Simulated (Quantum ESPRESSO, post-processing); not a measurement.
# GaP/InP(110) interfaces, stepped through the in-plane cubic lattice constant, part 5 of 11

What law, if any, do the results for GaP/InP(110) interfaces follow against the in-plane cubic lattice constant?

Quantum ESPRESSO 7.5; plane-wave DFT, LDA, GBRV ultrasoft pseudopotentials.

So far. Step 5 (Relaxing cell and ions, 5.371 Å):  The last row is no step: it is a fresh SCF in the final cell with a new plane-wave basis, -3 meV from the row before. Step 6 (SCF with pw.x, 5.371 Å): By band count these two levels touch or overlap: there is no gap, and they are no band edges.

## (8) Ground state, 5.371 Å

The self-consistent run of this member.

System of this step: GaP/InP(110) superlattice, 6 + 6 layers, a = 5.371 Å in the plane. The cell holds 24 atoms: 6 Ga, 12 P and 6 In. Cell: a = 5.371 Å, b = 3.798 Å, c = 24.778 Å, α = 90.0°, β = 90.0°, γ = 90.0°. The structure's axis is c.

The input, m0.scf.in:

```
&control
  prefix = 'm0.scf'
  outdir = './out'
  pseudo_dir = './pseudo'
  calculation = 'scf'
  tprnfor = .true.
/
&system
  ibrav = 0
  nat = 24
  ntyp = 3
  ecutwfc = 40
  ecutrho = 200
  occupations = 'smearing'
  smearing = 'fd'
  degauss = 0.002
/
&electrons
  conv_thr = 1e-08
  mixing_beta = 0.4
  electron_maxstep = 160
  mixing_mode = 'TF'
  mixing_ndim = 12
/
ATOMIC_SPECIES
  Ga  69.7230  ga_lda_v1.4.uspp.F.UPF
  P   30.9738  p_lda_v1.5.uspp.F.UPF
  In  114.8180  in_lda_v1.4.uspp.F.UPF
CELL_PARAMETERS angstrom
  5.37100000000000 0.00000000000000 0.00000000000000
  0.00000000000000 3.79787052200000 0.00000000000000
  0.00000000000000 0.00000000000000 24.77796674700000
ATOMIC_POSITIONS crystal
  Ga  -0.000666634800 0.000000000000 0.000000000000
  P   0.250666619500 0.500000000000 0.000000000000
  Ga  0.499333394700 0.500000000000 0.077274269215
  P   0.750666620600 0.000000000000 0.077274269215
  Ga  -0.000666634800 0.000000000000 0.154548538429
  P   0.250666619500 0.500000000000 0.154548538429
  Ga  0.499333394700 0.500000000000 0.231822807644
  P   0.750666620600 0.000000000000 0.231822807644
  Ga  -0.000666634800 0.000000000000 0.309097076859
  P   0.250666619500 0.500000000000 0.309097076859
  Ga  0.499333394700 0.500000000000 0.386371346073
  P   0.750666620600 0.000000000000 0.386371346073
  In  -0.019021341400 0.000000000000 0.463645615288
  P   0.269021471700 0.500000000000 0.463645615288
  In  0.480978228200 0.500000000000 0.553038012740
  P   0.769021641400 0.000000000000 0.553038012740
  In  -0.019021341400 0.000000000000 0.642430410192
  P   0.269021471700 0.500000000000 0.642430410192
  In  0.480978228200 0.500000000000 0.731822807644
  P   0.769021641400 0.000000000000 0.731822807644
  In  -0.019021341400 0.000000000000 0.821215205096
  P   0.269021471700 0.500000000000 0.821215205096
  In  0.480978228200 0.500000000000 0.910607602548
  P   0.769021641400 0.000000000000 0.910607602548
K_POINTS automatic
  4 6 1 0 0 0
```

Started as:

```sh
> OMP_NUM_THREADS=1 mpirun -n 4 pw.x -nk 2 -in m0.scf.in > m0.scf.out
```

Log:

```text
[banner, memory and clock lines left out]
Program PWSCF v.7.5 starts

          URL

     Message from routine setup:
     using ibrav=0 with symmetry is DISCOURAGED, use correct ibrav instead

     bravais-lattice index     =            0
     lattice parameter (alat)  =      10.1497  a.u.
     unit-cell volume          =    3410.8104 (a.u.)^3
     number of atoms/cell      =           24
     number of atomic types    =            3
     number of electrons       =       252.00
     number of Kohn-Sham states=          151
     kinetic-energy cutoff     =      40.0000  Ry
     charge density cutoff     =     200.0000  Ry
     scf convergence threshold =      1.0E-08
     mixing beta               =       0.4000
     number of iterations used =           12  TF        mixing
     Exchange-correlation=  SLA  PZ   NOGX NOGC
                           (   1   1   0   0   0   0   0)

     celldm(1)=  10.149719  celldm(2)=   0.000000  celldm(3)=   0.000000
     celldm(4)=   0.000000  celldm(5)=   0.000000  celldm(6)=   0.000000

     crystal axes: (cart. coord. in units of alat)
               a(1) = (   1.000000   0.000000   0.000000 )
               a(2) = (   0.000000   0.707107   0.000000 )
               a(3) = (   0.000000   0.000000   4.613287 )

     reciprocal axes: (cart. coord. in units 2 pi/alat)
               b(1) = (  1.000000  0.000000  0.000000 )
               b(2) = (  0.000000  1.414214  0.000000 )
               b(3) = (  0.000000  0.000000  0.216765 )

     PseudoPot. # 1 for Ga read from file:
     ./pseudo/ga_lda_v1.4.uspp.F.UPF
     Pseudo is Ultrasoft + core correction, Zval = 19.0
     Generated by new atomic code, or converted to UPF format
     Using radial grid of  871 points,  6 beta functions with:
                l(1) =   0
                l(2) =   0
                l(3) =   1
                l(4) =   1
                l(5) =   2
                l(6) =   2
     Q(r) pseudized with  8 coefficients,  rinner =    1.250   1.250   1.250
                                                       1.250   1.250

     PseudoPot. # 2 for P  read from file:
     ./pseudo/p_lda_v1.5.uspp.F.UPF
     Pseudo is Ultrasoft + core correction, Zval =  5.0
     Generated by new atomic code, or converted to UPF format
     Using radial grid of  903 points,  6 beta functions with:
                l(1) =   0
                l(2) =   0
                l(3) =   1
                l(4) =   1
                l(5) =   2
                l(6) =   2
     Q(r) pseudized with  8 coefficients,  rinner =    1.300   1.300   1.300
                                                       1.300   1.300

     PseudoPot. # 3 for In read from file:
     ./pseudo/in_lda_v1.4.uspp.F.UPF
     Pseudo is Ultrasoft + core correction, Zval = 13.0
     Generated by new atomic code, or converted to UPF format
     Using radial grid of  889 points,  6 beta functions with:
                l(1) =   0
                l(2) =   0
                l(3) =   1
                l(4) =   1
                l(5) =   2
                l(6) =   2
     Q(r) pseudized with  6 coefficients,  rinner =    1.400   1.400   1.400
                                                       1.400   1.400

     atomic species   valence    mass     pseudopotential
     Ga               19.00    69.72300     Ga( 1.00)
     P                 5.00    30.97380     P ( 1.00)
     In               13.00   114.81800     In( 1.00)

      2 Sym. Ops. (no inversion) found

   Cartesian axes

     site n.     atom                  positions (alat units)
         1        Ga     tau(   1) = (  -0.0006666   0.0000000   0.0000000  )
         2        P      tau(   2) = (   0.2506666   0.3535534   0.0000000  )
         3        Ga     tau(   3) = (   0.4993334   0.3535534   0.3564884  )
         4        P      tau(   4) = (   0.7506666   0.0000000   0.3564884  )
         5        Ga     tau(   5) = (  -0.0006666   0.0000000   0.7129768  )
         6        P      tau(   6) = (   0.2506666   0.3535534   0.7129768  )
         7        Ga     tau(   7) = (   0.4993334   0.3535534   1.0694652  )
         8        P      tau(   8) = (   0.7506666   0.0000000   1.0694652  )
         9        Ga     tau(   9) = (  -0.0006666   0.0000000   1.4259537  )
        10        P      tau(  10) = (   0.2506666   0.3535534   1.4259537  )
        11        Ga     tau(  11) = (   0.4993334   0.3535534   1.7824421  )
        12        P      tau(  12) = (   0.7506666   0.0000000   1.7824421  )
        13        In     tau(  13) = (  -0.0190213   0.0000000   2.1389305  )
        14        P      tau(  14) = (   0.2690215   0.3535534   2.1389305  )
        15        In     tau(  15) = (   0.4809782   0.3535534   2.5513233  )
        16        P      tau(  16) = (   0.7690216   0.0000000   2.5513233  )
        17        In     tau(  17) = (  -0.0190213   0.0000000   2.9637161  )
        18        P      tau(  18) = (   0.2690215   0.3535534   2.9637161  )
        19        In     tau(  19) = (   0.4809782   0.3535534   3.3761090  )
        20        P      tau(  20) = (   0.7690216   0.0000000   3.3761090  )
        21        In     tau(  21) = (  -0.0190213   0.0000000   3.7885018  )
        22        P      tau(  22) = (   0.2690215   0.3535534   3.7885018  )
        23        In     tau(  23) = (   0.4809782   0.3535534   4.2008946  )
        24        P      tau(  24) = (   0.7690216   0.0000000   4.2008946  )

     number of k points=    12  Fermi-Dirac smearing, width (Ry)=  0.0020
                       cart. coord. in units 2pi/alat
        k(    1) = (   0.0000000   0.0000000   0.0000000), wk =   0.0833333
        k(    2) = (   0.0000000   0.2357023   0.0000000), wk =   0.1666667
        k(    3) = (   0.0000000   0.4714045   0.0000000), wk =   0.1666667
        k(    4) = (   0.0000000  -0.7071068   0.0000000), wk =   0.0833333
        k(    5) = (   0.2500000   0.0000000   0.0000000), wk =   0.1666667
        k(    6) = (   0.2500000   0.2357023   0.0000000), wk =   0.3333333
        k(    7) = (   0.2500000   0.4714045   0.0000000), wk =   0.3333333
        k(    8) = (   0.2500000  -0.7071068   0.0000000), wk =   0.1666667
        k(    9) = (  -0.5000000   0.0000000   0.0000000), wk =   0.0833333
        k(   10) = (  -0.5000000   0.2357023   0.0000000), wk =   0.1666667
        k(   11) = (  -0.5000000   0.4714045   0.0000000), wk =   0.1666667
        k(   12) = (  -0.5000000  -0.7071068   0.0000000), wk =   0.0833333

     Dense  grid:   162915 G-vectors     FFT dimensions: (  45,  36, 216)

     Smooth grid:   116625 G-vectors     FFT dimensions: (  45,  30, 192)

[...]
-6.5663  -6.4258  -6.3395  -6.3293  -6.3135  -6.2929  -6.2884  -6.2737
    -6.2036  -6.1804  -6.1460  -6.1401  -6.1391  -6.1305  -6.1273  -6.1196
    -6.1190  -6.1116  -6.1109  -6.1076  -6.0469  -6.0319  -6.0301  -6.0098
    -6.0061  -5.9699  -5.9554  -5.9545  -5.9437  -5.9372  -3.6890  -3.6738
    -3.3801  -3.3333  -3.0044  -2.9698  -2.7501  -2.7370  -2.6420  -2.5165
    -2.3433  -2.2726   1.1607   1.2047   1.9228   1.9335   2.0184   2.0458
     3.3798   3.4153   3.4314   3.4528   4.4567   4.5142   5.7785   5.8139
     6.1294   6.1603   6.1984   6.2081   6.2417   6.2793   6.3872   6.4762
     6.5912   6.6201   6.7045   6.7139   6.8300   6.9601   7.2413   7.2429
     7.2943   7.3311   7.3910   7.4879   7.5607   7.6217   9.6313   9.7940
     9.8709   9.9844  10.2260  10.3830  10.6057  10.6121  10.8441  10.8795
    10.9849  11.1984  11.4325  11.5606  11.5977  11.7287  11.8837  11.9390
    12.3860  12.4352  12.5819  12.6535  12.7100  12.7398  13.0865

          k =-0.5000 0.2357 0.0000 ( 14554 PWs)   bands (ev):

   -85.8501 -85.8478 -85.8467 -85.8461 -85.8440 -85.8426 -85.8411 -85.8398
   -85.8392 -85.8179 -85.8157 -85.8131 -85.8117 -85.8108 -85.8105 -85.7755
   -85.7605 -85.7555  -6.8707  -6.8631  -6.8582  -6.8483  -6.8323  -6.7805
    -6.7756  -6.7515  -6.7489  -6.7467  -6.7459  -6.7369  -6.7357  -6.7250
    -6.7219  -6.6959  -6.6815  -6.6740  -6.6708  -6.6662  -6.6646  -6.6603
    -6.6594  -6.6520  -6.6490  -6.6404  -6.6387  -6.6272  -6.5897  -6.5711
    -6.5632  -6.4277  -6.3562  -6.3469  -6.3389  -6.3250  -6.2765  -6.2606
    -6.1917  -6.1841  -6.1459  -6.1439  -6.1374  -6.1304  -6.1275  -6.1230
    -6.1151  -6.1140  -6.1061  -6.0998  -6.0301  -6.0170  -6.0162  -5.9971
    -5.9944  -5.9822  -5.9664  -5.9662  -5.9561  -5.9486  -3.4755  -3.4588
    -3.1673  -3.1170  -2.7890  -2.7437  -2.5183  -2.5134  -2.4126  -2.2855
    -2.1201  -2.0490   1.3052   1.3437   2.0345   2.0424   2.1583   2.1796
     3.1478   3.2024   3.3192   3.3639   3.9060   3.9735   4.9294   4.9815
     5.0705   5.1215   5.3649   5.4231   5.6295   5.7500   5.9471   5.9695
     6.0194   6.0662   6.2529   6.2809   6.5231   6.5628   6.7791   6.8759
     6.9106   7.0368   7.1723   7.1888   7.2632   7.2821  10.1157  10.2142
    10.7859  10.8666  10.8889  11.1040  11.1395  11.1823  11.2720  11.4398
    11.5625  11.6490  12.0650  12.0827  12.2198  12.2355  12.3188  12.3310
    12.6795  12.7243  12.8002  12.8520  12.8587  12.9237  13.0371

          k =-0.5000 0.4714 0.0000 ( 14610 PWs)   bands (ev):

   -85.8502 -85.8478 -85.8468 -85.8462 -85.8441 -85.8427 -85.8411 -85.8399
   -85.8393 -85.8180 -85.8158 -85.8132 -85.8117 -85.8108 -85.8106 -85.7755
   -85.7605 -85.7556  -6.8800  -6.8731  -6.8691  -6.8627  -6.8434  -6.7836
    -6.7810  -6.7471  -6.7449  -6.7441  -6.7418  -6.7351  -6.7288  -6.7179
    -6.7143  -6.6896  -6.6764  -6.6746  -6.6706  -6.6681  -6.6651  -6.6627
    -6.6610  -6.6501  -6.6438  -6.6378  -6.6344  -6.6306  -6.5810  -6.5799
    -6.5236  -6.4512  -6.4269  -6.3879  -6.3818  -6.3670  -6.3117  -6.2596
    -6.2088  -6.1467  -6.1437  -6.1339  -6.1278  -6.1227  -6.1200  -6.1126
    -6.1081  -6.1031  -6.0933  -6.0918  -6.0085  -5.9912  -5.9892  -5.9878
    -5.9788  -5.9771  -5.9684  -5.9626  -5.9589  -5.9584  -2.9359  -2.9167
    -2.6274  -2.5719  -2.2471  -2.1781  -1.9525  -1.9200  -1.8354  -1.7055
    -1.5604  -1.4893   1.4444   1.4549   1.7787   1.7959   1.8251   1.9376
     2.2335   2.3246   2.5781   2.6675   2.8825   2.9066   3.9540   4.0079
     4.1561   4.2106   4.5442   4.5983   4.9575   4.9652   4.9810   4.9905
     5.5093   5.5544   6.1388   6.1606   6.2695   6.2732   6.2830   6.3074
     6.4838   6.5157   6.9138   6.9671   6.9878   7.0007   9.6871   9.7304
    10.5597  10.5978  10.6613  10.6995  11.2831  11.2933  11.3071  11.3889
    12.0243  12.0604  12.3791  12.4442  12.4799  12.5074  12.5299  12.5636
    12.6160  12.7232  12.9113  12.9297  13.2044  13.2497  13.3247

          k =-0.5000-0.7071 0.0000 ( 14624 PWs)   bands (ev):

   -85.8502 -85.8478 -85.8468 -85.8461 -85.8441 -85.8427 -85.8411 -85.8399
   -85.8392 -85.8180 -85.8158 -85.8132 -85.8117 -85.8109 -85.8106 -85.7756
   -85.7606 -85.7556  -6.8863  -6.8800  -6.8770  -6.8720  -6.8508  -6.7894
    -6.7822  -6.7464  -6.7436  -6.7433  -6.7372  -6.7356  -6.7218  -6.7152
    -6.7114  -6.6873  -6.6779  -6.6771  -6.6698  -6.6666  -6.6633  -6.6612
    -6.6564  -6.6537  -6.6393  -6.6329  -6.6305  -6.6301  -6.5843  -6.5747
    -6.4923  -6.4864  -6.4538  -6.4127  -6.4072  -6.3916  -6.3352  -6.2616
    -6.2219  -6.1385  -6.1345  -6.1327  -6.1233  -6.1172  -6.1121  -6.1097
    -6.0967  -6.0929  -6.0927  -6.0889  -6.0210  -5.9982  -5.9973  -5.9707
    -5.9667  -5.9661  -5.9541  -5.9524  -5.9356  -5.9340  -2.5581  -2.5383
    -2.2463  -2.1908  -1.8651  -1.7824  -1.5551  -1.4989  -1.4322  -1.3019
    -1.1731  -1.1034   1.0519   1.0684   1.1656   1.1832   1.2130   1.3455
     1.9022   2.0941   2.1536   2.1580   2.1836   2.2162   4.0635   4.0879
     4.1471   4.1720   4.5328   4.5617   4.5839   4.6032   5.2816   5.2828
     5.3013   5.3027   5.5269   5.5325   5.5494   5.5774   6.4261   6.4429
     6.4892   6.4958   6.6022   6.6246   7.0767   7.0878   9.0657   9.0658
    10.4130  10.4398  10.4660  10.4924  11.7769  11.8727  11.9177  11.9439
    12.1090  12.2424  12.2558  12.2560  12.3810  12.3821  12.4200  12.4695
    12.5325  12.6181  12.6701  12.6970  12.7622  12.7815  12.9950

     the Fermi energy is     8.6209 ev

!    total energy              =   -3475.64173915 Ry
     estimated scf accuracy    <          2.1E-09 Ry
     smearing contrib. (-TS)   =      -0.00017910 Ry
     internal energy E=F+TS    =   -3475.64156005 Ry

     The total energy is F=E-TS. E is the sum of the following terms:
     one-electron contribution =   -3675.38147722 Ry
     hartree contribution      =    1965.65354482 Ry
     xc contribution           =    -581.88140304 Ry
     ewald contribution        =   -1184.03222461 Ry

     convergence has been achieved in  32 iterations

     Forces acting on atoms (cartesian axes, Ry/au):

     atom    1 type  1   force =    -0.00816407    0.00000000   -0.03025777
     atom    2 type  2   force =    -0.00903143    0.00000000   -0.00955115
     atom    3 type  1   force =     0.00171942    0.00000000   -0.00135745
     atom    4 type  2   force =    -0.00594709    0.00000000   -0.00500333
     atom    5 type  1   force =     0.00253126    0.00000000    0.00009079
     atom    6 type  2   force =    -0.00108817    0.00000000   -0.00027598
     atom    7 type  1   force =     0.00016409    0.00000000    0.00005241
     atom    8 type  2   force =    -0.00123512    0.00000000    0.00007082
     atom    9 type  1   force =     0.00265855    0.00000000   -0.00013387
     atom   10 type  2   force =    -0.00135778    0.00000000    0.00071525
     atom   11 type  1   force =     0.00580328    0.00000000   -0.01016204
     atom   12 type  2   force =    -0.05755534    0.00000000   -0.08409819
     atom   13 type  3   force =     0.04643141    0.00000000    0.07494699
     atom   14 type  2   force =     0.00053858    0.00000000    0.01341653
     atom   15 type  3   force =     0.00206952    0.00000000    0.00032918
     atom   16 type  2   force =     0.00179312    0.00000000    0.00300555
     atom   17 type  3   force =     0.00130297    0.00000000   -0.00050376
     atom   18 type  2   force =    -0.00167244    0.00000000   -0.00006821
     atom   19 type  3   force =     0.00230755    0.00000000    0.00031484
     atom   20 type  2   force =    -0.00168296    0.00000000   -0.00058924
     atom   21 type  3   force =     0.00101086    0.00000000    0.00092165
     atom   22 type  2   force =    -0.00188145    0.00000000   -0.00075953
     atom   23 type  3   force =     0.00081233    0.00000000    0.00819102
     atom   24 type  2   force =     0.02047291    0.00000000    0.04070550

     Total force =     0.147966     Total SCF correction =     0.000257

     XML data file, charge density, pseudopotentials, collected wavefunctions

                                        0.00s GPU  (    1028 calls)
```

The job ended after 15 min (4 MPI ranks of Arm Neoverse V1, shared host; peak memory 1.5 GiB).

Read from the output:

* free energy: -47288.5149 eV
* energy at zero smearing: -47288.5137 eV
* Fermi energy: 8.621 eV

## (9) Electrostatic potential, 5.371 Å

The input, m0.pot.in:

```
&inputpp
  prefix = 'm0.scf'
  outdir = './out'
  filplot = 'm0.pot.dat'
  plot_num = 11
/
```

Started as:

```sh
> OMP_NUM_THREADS=1 mpirun -n 4 pp.x -in m0.pot.in > m0.pot.out
```

Log:

```text
[banner, memory and clock lines left out]
Program POST-PROC v.7.5 starts

          URL

     ./out/m0.scf.save/

     IMPORTANT: XC functional enforced from input :
     Exchange-correlation= PZ
                           (   1   1   0   0   0   0   0)
     Any further DFT definition will be discarded
     Please, verify this is what you really want

     Calling punch_plot, plot_num =  11
     Writing data to file  m0.pot.dat
     Message from routine chdens:
     namelist plot not found or invalid, exiting
```

Elapsed: 1.5 s, on 4 MPI ranks; peak memory 0.17 GiB; 5.8 s of CPU time.

The potential energy, planar mean oscillates, so the rows of the table below give means over windows of 1 Å about each position, cut where the curve ends. Its maxima inside the range that stand out by 2 % of the span (Å: eV): 0.9: -0.680, 2.9: -0.702, 4.8: -0.730, 6.7: -0.756, 8.6: -0.695, 10.4: -1.37, 12.6: 0.225, 14.8: 0.277, 17.0: 0.229, 19.3: 0.267, 21.5: 0.301, 23.7: 0.722. Its minima: 2.0: -10.7, 3.8: -10.7, 5.7: -10.8, 7.7: -10.8, 9.5: -10.7, 11.5: -13.1, 13.7: -12.9, 15.9: -12.9, 18.1: -12.9, 20.3: -12.9, 22.6: -12.9.

Electrostatic potential energy of an electron; zero at the Fermi level. The potential energy, planar mean by z; means over each step:

z (Å), potential energy, planar mean (eV) and a bar from the least value:
```
        0       -8.5 #######
        1       -2.5 ###########################
        2       -8.5 #######
        3       -2.8 ##########################
        4       -8.1 ########
        5       -3.3 ########################
        6       -7.6 #########
        7       -3.9 ######################
        8       -6.9 ############
        9       -4.7 ###################
       10       -6.3 ##############
       11       -7.2 ###########
       12       -6.6 #############
       13       -4.1 #####################
       14       -9.0 #####
       15       -2.1 ############################
       16      -10.4 
       17       -1.5 ##############################
       18      -10.2 #
       19       -2.5 ###########################
       20       -8.5 #######
       21       -4.7 ###################
       22       -5.8 ################
       23       -7.3 ##########
       24       -2.0 ############################
```

## (10) The line-up

Bulk edges are hung on the mean potential of each side.

This step gave:

```
mean potential in the stack, first crystal                       : 3.032 eV
valence top over the bulk's mean potential, first crystal        : 4.892 eV
conduction bottom over the bulk's mean potential, first crystal  : 6.212 eV
slope of the running mean in the stack, first crystal            : -0.002155 eV/Å
period along the stack, first crystal                            : 3.829 Å
mean potential in the stack, second crystal                      : 2.641 eV
valence top over the bulk's mean potential, second crystal       : 6.013 eV
conduction bottom over the bulk's mean potential, second crystal : 5.706 eV
slope of the running mean in the stack, second crystal           : 0.002255 eV/Å
period along the stack, second crystal                           : 4.430 Å
```

[end of part 5 of 11]

[Logs are printed without paths, hosts, clocks, repeated set-up lines and the standing remarks that a program may print on its own settings, such as how far it seeks lower states.]

[Hosts, paths, dates, database ids (printed as entryN), source tags and the programs' standing remarks are cut or masked in the printed files.]

[Maps of the electrostatic potential energy from the unnamed code leave out the sawtooth potential of an applied field or a dipole correction, so their vacuum need not be flat; planar profiles and work functions include it.]
